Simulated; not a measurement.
**linear V chain, moments started antiparallel under tension and compression**

Does stretching change the magnetism or the channel count of the linear V chain, moments started antiparallel?

Calculated with an electronic-structure code; DFT PBE, plane waves, PAW; relaxation of a chain's period, in the first sound run; inputs show where later runs differ.

Most raw output is cut from this account.

**1. Set-up**

The cell holds 2 atoms: 2 V. Its edges and angles: a = 7.500 Å, b = 7.500 Å, c = 5.814 Å, α = 90.0°, β = 90.0°, γ = 90.0°. Vacuum lies along a and b. The structure's axis is c.

**2. Relaxation of atoms and period**

Band widths follow the bond lengths, so the chain is relaxed first. The atoms and the third cell vector are free; the box across stays fixed as vacuum. Moments are seeded so that a magnetic state can form if it lies lower. A Fermi-Dirac smearing is set since the result may be a metal. The pressure printed is a third of the stress's trace over the whole box, vacuum included; only the stress along the axis is relaxed.

Input file input.yaml:

```yaml
crystal:
  lattice:
    - [7.5, 0.0, 0.0]
    - [0.0, 7.5, 0.0]
    - [0.0, 0.0, 5.814]
  atoms:
    - { symbol: V, position: [0.5, 0.5, 0.0], spin: 3.0 }
    - { symbol: V, position: [0.5, 0.5, 0.5], spin: -3.0 }
magnetization:
  spin_polarized: true
kpoints:
  mp_grid: { grid: [1, 1, 14] }
scf:
  occupations: { method: fermi_dirac, width: 0.05 }
hamiltonian:
  xc: pbe
relax:
  cell: { fix: [a, b, alpha, beta, gamma] }
  max_steps: 60
```

Started as:

```sh
dft run input.yaml --threads 4 --pin off --max-ram 8192MiB --backend cpu --events-out ev --progress --plain --runs-dir out
```

The job ended after 33 s (4 threads of Arm Neoverse V1, shared host; peak memory 0.6 GiB; 48 s of CPU time).

Step by step:

```tsv
step	energy less that of the first step (eV)	largest force component (eV/Å)	pressure (GPa)	volume (Å³)
1	0.0000	0.0000	-0.83	327.04
2	-0.1429	0.0000	-0.82	315.08
3	-0.3266	0.0000	-0.79	299.14
4	-0.4947	0.0000	-0.72	283.19
5	-0.6314	0.0000	-0.58	266.84
6	-0.7018	0.0000	-0.27	250.49
7	-0.7027	0.0000	-0.23	248.79
8*	-0.7007	0.0000	-0.23	248.79
```

Relaxation steps marked * repeat the geometry before them on a plane-wave basis chosen anew for their cell, so energy and pressure can jump there.

Forces are held to the 16 operations that the run works with; a distortion that breaks them can't arise in this run.

```tsv
cell as run	before	after	change
c (Å)	5.814	4.423	-23.9 %
```

Final coordinates:

```
V
1.0
     7.50000    0.00000    0.00000
     0.00000    7.50000    0.00000
     0.00000    0.00000    4.42287
V
2
Direct
  0.50000 0.50000 0.00000
  0.50000 0.50000 0.50000
```

This step gave:

```yaml
energy_at_zero_smearing: -5817.1073 eV
absolute_moment: 4.773 μB
cell_length_along_the_wire: 4.423 Å
```

Site moment by atom:

```tsv
atom	site moment (μB)
V1	1.74
V2	-1.74
```

The cell's length comes to 4.423 Å with an absolute moment of 4.77 μB a cell. That is -24 % against the start, more than a small adjustment.

**3. At a set period, period over the relaxed period 0.88, k-mesh 1×1×21**

This step: DFT PBE, plane waves, PAW; channels and complex bands of a perfect chain.

The period is set to 0.88 times the relaxed one: shorter bonds widen the bands.

The cell differs from the one that the last finished run ended in (c 4.423 → 3.892 Å).

input.yaml, the sections that differ from step 2:

```yaml
crystal:
  lattice:
    - [7.5, 0.0, 0.0]
    - [0.0, 7.5, 0.0]
    - [0.0, 0.0, 3.8921242084]
  atoms:
    - { symbol: V, position: [0.5, 0.5, 0.0], spin: 1.74 }
    - { symbol: V, position: [0.5, 0.5, 0.5], spin: -1.74 }
kpoints:
  mp_grid: { grid: [1, 1, 21] }
output:
  transmission:
    e_range: [-2, 2]
    de: 0.035
    kmesh: [1, 1]
    reduced_basis: true
    leads: [[0, 0]]
  stress: true
# magnetization, scf, hamiltonian: as in step 2
# relax: removed
```

Wall time 89 s (4 threads); peak memory 0.63 GiB.

This step gave:

| Quantity | Value |
| --- | --- |
| energy at zero smearing | -5816.8507 eV |
| absolute moment | 2.087 μB |
| channels at the energy nearest the Fermi level, spin up | 3 |
| channels at the energy nearest the Fermi level, spin down | 3 |
| conductance of the lead as this run defines it | 3.359 G₀ |
| band gap | 0 eV |

Table of open channels of the lead by energy, zero at the Fermi level:

```tsv
energy (eV)	spin up	spin down
-2.000	3	3
-1.895	3	3
-1.790	4	4
-1.685	4	4
-1.615	4	4
-1.510	4	4
-1.405	4	4
-1.300	4	4
-1.195	4	4
-1.090	4	4
-0.985	4	4
-0.915	4	4
-0.810	4	4
-0.705	4	4
-0.600	4	4
-0.495	4	4
-0.390	4	4
-0.285	4	4
-0.215	4	4
-0.110	4	4
-0.005	3	3
0.100	5	5
0.205	5	5
0.310	5	5
0.415	3	3
0.485	3	3
0.590	4	4
0.695	4	4
0.800	4	4
0.905	4	4
1.010	2	2
1.115	4	4
1.185	4	4
1.290	6	6
1.395	6	6
1.500	6	6
1.605	4	4
1.710	4	4
1.815	4	4
1.885	4	4
```

Site moment by atom:

```tsv
atom	site moment (μB)
V1	0.701
V2	-0.701
```

At the computed energy nearest the Fermi level there are 3 spin-up and 3 spin-down channels, and the thermal average gives 3.36 G₀.

**4. At a set period, period over the relaxed period 0.92, k-mesh 1×1×20**

The period is set to 0.92 times the relaxed one: shorter bonds widen the bands.

The cell differs from the one that the last finished run ended in (c 3.892 → 4.069 Å).

Edit input.yaml of step 3 so:

```diff
@@ -4,3 +4,3 @@
     - [0.0, 7.5, 0.0]
-    - [0.0, 0.0, 3.8921242084]
+    - [0.0, 0.0, 4.0690389452]
   atoms:
@@ -11,3 +11,3 @@
 kpoints:
-  mp_grid: { grid: [1, 1, 21] }
+  mp_grid: { grid: [1, 1, 20] }
 scf:
```

Run time: 3.1 min. Hardware: 4 threads; peak memory 0.65 GiB; 6.6 min of CPU time.

At the computed energy nearest the Fermi level there are 2 spin-up and 1 spin-down channels, and the thermal average gives 1.57 G₀.

For the conductance of the lead as this run defines it, step 3 gave 3.36 G₀; this run, with period over the relaxed period 0.92 and k-mesh 1×1×20, gives 1.57 G₀ (-53 %).

**5. The chain at a fixed length, period over the relaxed period 0.96, k-mesh 1×1×19**

The period is set to 0.96 times the relaxed one: shorter bonds widen the bands.

The cell differs from the one that the last finished run ended in (c 4.069 → 4.246 Å).

Edit input.yaml of step 4 so:

```diff
@@ -4,3 +4,3 @@
     - [0.0, 7.5, 0.0]
-    - [0.0, 0.0, 4.0690389452]
+    - [0.0, 0.0, 4.2459536819]
   atoms:
@@ -11,3 +11,3 @@
 kpoints:
-  mp_grid: { grid: [1, 1, 20] }
+  mp_grid: { grid: [1, 1, 19] }
 scf:
```

It took 5.7 min on 4 threads; peak memory 0.68 GiB.

At the computed energy nearest the Fermi level there are 2 spin-up and 1 spin-down channels, and the thermal average gives 1.53 G₀.

For the conductance of the lead as this run defines it, step 3 gave 3.36 G₀; this run, with period over the relaxed period 0.96 and k-mesh 1×1×19, gives 1.53 G₀ (-55 %).

**6. At a set period, period over the relaxed period 1, k-mesh 1×1×19**

The period is set to 1.0 times the relaxed one, as the point of reference.

Edit input.yaml of step 5 so:

```diff
@@ -4,3 +4,3 @@
     - [0.0, 7.5, 0.0]
-    - [0.0, 0.0, 4.2459536819]
+    - [0.0, 0.0, 4.4228684187]
   atoms:
```

Run time: 3.1 min. Hardware: 4 threads; peak memory 0.65 GiB; 7.3 min of CPU time.

At the computed energy nearest the Fermi level there are 1 spin-up and 1 spin-down channels, and the thermal average gives 1.42 G₀.

Between step 5 and this run (period over the relaxed period 1) the value for the conductance of the lead as this run defines it moves from 1.53 G₀ to 1.42 G₀ (-7 %).

**7. The chain at a fixed length, period over the relaxed period 1.04, k-mesh 1×1×18**

The period is set to 1.04 times the relaxed one: longer bonds narrow the bands.

The cell differs from the one that the last finished run ended in (c 4.423 → 4.600 Å).

Edit input.yaml of step 6 so:

```diff
@@ -4,3 +4,3 @@
     - [0.0, 7.5, 0.0]
-    - [0.0, 0.0, 4.4228684187]
+    - [0.0, 0.0, 4.5997831554]
   atoms:
@@ -11,3 +11,3 @@
 kpoints:
-  mp_grid: { grid: [1, 1, 19] }
+  mp_grid: { grid: [1, 1, 18] }
 scf:
```

Wall time 2.8 min (4 threads); peak memory 0.66 GiB; 7.1 min of CPU time.

At the computed energy nearest the Fermi level there are 1 spin-up and 1 spin-down channels, and the thermal average gives 1.17 G₀. The change of length costs 0.030 eV a cell and leaves an absolute moment of 5.22 μB a cell.

Between step 3 and this run (period over the relaxed period 1.04 and k-mesh 1×1×18) the value for the conductance of the lead as this run defines it moves from 3.36 G₀ to 1.17 G₀ (-65 %).

**8. The chain at a fixed length, period over the relaxed period 1.08, k-mesh 1×1×17**

The period is set to 1.08 times the relaxed one: longer bonds narrow the bands.

The cell differs from the one that the last finished run ended in (c 4.600 → 4.777 Å).

Edit input.yaml of step 7 so:

```diff
@@ -4,3 +4,3 @@
     - [0.0, 7.5, 0.0]
-    - [0.0, 0.0, 4.5997831554]
+    - [0.0, 0.0, 4.7766978922]
   atoms:
@@ -11,3 +11,3 @@
 kpoints:
-  mp_grid: { grid: [1, 1, 18] }
+  mp_grid: { grid: [1, 1, 17] }
 scf:
```

Wall time 3.6 min (4 threads); peak memory 0.71 GiB; 11 min of CPU time.

At the computed energy nearest the Fermi level there are 0 spin-up and 0 spin-down channels, and the thermal average gives 0.508 G₀. The change of length costs 0.094 eV a cell and leaves an absolute moment of 5.64 μB a cell.

Between step 3 and this run (period over the relaxed period 1.08 and k-mesh 1×1×17) the value for the conductance of the lead as this run defines it moves from 3.36 G₀ to 0.508 G₀ (-85 %).

**9. At a set period, period over the relaxed period 1.13, k-mesh 1×1×17**

The period is set to 1.13 times the relaxed one: longer bonds narrow the bands.

The cell differs from the one that the last finished run ended in (c 4.777 → 4.998 Å).

Edit input.yaml of step 8 so:

```diff
@@ -4,3 +4,3 @@
     - [0.0, 7.5, 0.0]
-    - [0.0, 0.0, 4.7766978922]
+    - [0.0, 0.0, 4.9978413131]
   atoms:
```

Wall time 3.8 min (4 threads); peak memory 0.73 GiB.

The open channels of the lead by energy, zero at the Fermi level:

```tsv
energy (eV)	spin up	spin down
-2.00	1	1
-1.90	1	1
-1.79	1	1
-1.69	1	1
-1.58	1	1
-1.48	1	1
-1.37	1	1
-1.23	1	1
-1.12	1	1
-1.02	1	1
-0.92	1	1
-0.81	2	2
-0.70	2	2
-0.60	2	2
-0.49	3	3
-0.39	1	1
-0.28	1	1
-0.18	1	1
-0.07	2	2
-0.01	0	0
0.07	0	0
0.17	2	2
0.28	1	1
0.38	1	1
0.48	1	1
0.59	1	1
0.69	1	1
0.80	1	1
0.91	1	1
1.01	1	1
1.11	1	1
1.22	3	3
1.36	3	3
1.47	3	3
1.57	4	4
1.68	1	1
1.78	1	1
1.89	1	1
1.99	2	2
```

At the computed energy nearest the Fermi level there are 0 spin-up and 0 spin-down channels, and the thermal average gives 0.213 G₀. The change of length costs 0.201 eV a cell and leaves an absolute moment of 6.05 μB a cell.

For the conductance of the lead as this run defines it, step 8 gave 0.508 G₀; this run, with period over the relaxed period 1.13, gives 0.213 G₀ (-58 %).

**10. At a set period, period over the relaxed period 1.2, k-mesh 1×1×16**

The period is set to 1.2 times the relaxed one: longer bonds narrow the bands.

The cell differs from the one that the last finished run ended in (c 4.998 → 5.307 Å).

Edit input.yaml of step 9 so:

```diff
@@ -4,3 +4,3 @@
     - [0.0, 7.5, 0.0]
-    - [0.0, 0.0, 4.9978413131]
+    - [0.0, 0.0, 5.3074421024]
   atoms:
@@ -11,3 +11,3 @@
 kpoints:
-  mp_grid: { grid: [1, 1, 17] }
+  mp_grid: { grid: [1, 1, 16] }
 scf:
```

Wall time 3.3 min (4 threads); peak memory 0.74 GiB; 12 min of CPU time.

At the computed energy nearest the Fermi level there are 0 spin-up and 0 spin-down channels, and the thermal average gives 0.237 G₀. The change of length costs 0.388 eV a cell and leaves an absolute moment of 6.55 μB a cell.

Between step 3 and this run (period over the relaxed period 1.2 and k-mesh 1×1×16) the value for the conductance of the lead as this run defines it moves from 3.36 G₀ to 0.237 G₀ (-93 %).

**11. At a set period, period over the relaxed period 1.3, k-mesh 1×1×14**

The period is set to 1.3 times the relaxed one: longer bonds narrow the bands.

The cell differs from the one that the last finished run ended in (c 5.307 → 5.750 Å).

Edit input.yaml of step 10 so:

```diff
@@ -4,3 +4,3 @@
     - [0.0, 7.5, 0.0]
-    - [0.0, 0.0, 5.3074421024]
+    - [0.0, 0.0, 5.7497289443]
   atoms:
@@ -11,3 +11,3 @@
 kpoints:
-  mp_grid: { grid: [1, 1, 16] }
+  mp_grid: { grid: [1, 1, 14] }
 scf:
```

Elapsed: 1.9 min, on 4 threads; peak memory 0.74 GiB; 6.6 min of CPU time.

At the computed energy nearest the Fermi level there are 0 spin-up and 0 spin-down channels, and the thermal average gives 0.287 G₀. The change of length costs 0.688 eV a cell and leaves an absolute moment of 7.04 μB a cell.

For the conductance of the lead as this run defines it, step 3 gave 3.36 G₀; this run, with period over the relaxed period 1.3 and k-mesh 1×1×14, gives 0.287 G₀ (-91 %).

**12. Side by side**

Times are for 4 threads of Arm Neoverse V1, shared host. Results by setting:

```tsv
no.	period over the relaxed period	conductance of the lead as this run defines it (G₀)	absolute moment (μB)	energy at zero smearing less the lowest (eV)	time	memory (GiB)
1	0.88	3.359	2.087	0.2789	89 s	0.63
2	0.92	1.567	3.541	0.1120	3.1 min	0.65
3	0.96	1.527	4.136	0.01535	5.7 min	0.68
4	1	1.415	4.718	0	3.1 min	0.65
5	1.04	1.169	5.224	0.03008	2.8 min	0.66
6	1.08	0.5082	5.638	0.09354	3.6 min	0.71
7	1.13	0.2131	6.050	0.2014	3.8 min	0.73
8	1.2	0.2366	6.546	0.3879	3.3 min	0.74
9	1.3	0.2870	7.044	0.6878	1.9 min	0.74
```

**13. What came out**

| Property | Result |
| --- | --- |
| relaxed cell length | 4.423 Å |
| conductance at period × 0.88 | 3.36 G₀ |
| conductance at period × 1.0 | 1.42 G₀ |
| conductance at period × 1.13 | 0.213 G₀ |
| conductance at period × 1.3 | 0.287 G₀ |
| absolute moment at period × 0.88 | 2.09 μB |
| absolute moment at period × 1.0 | 4.72 μB |
| absolute moment at period × 1.3 | 7.04 μB |

The moment is 2.09 μB at the shortest period and 7.04 μB at the longest, as longer bonds narrow the bands. The conductance goes from 3.36 G₀ at the shortest period to 0.287 G₀ at the longest, while the magnetic state changes too. At the relaxed period it is a straight line with bonds of 2.21 Å, as the straight start enforces by symmetry. Transport is coherent and elastic here: the atoms are frozen, so scattering by vibrations plays no part. No search over magnetic orders was made; another may lie lower. One term of the program's error estimate for a conductance, of a junction or of the perfect wire, reaches 16 % in this session. Conductances of a perfect chain off the multiples of half a G0 come from band edges within the thermal window; the square box also splits pairs of bands that an isolated chain keeps degenerate, which moves such edges.

[Logs are printed without paths, hosts, clocks, repeated set-up lines and the standing remarks that a program may print on its own settings, such as how far it seeks lower states.]

[Hosts, paths, dates, database ids (printed as entryN), source tags and the programs' standing remarks are cut or masked in the printed files.]
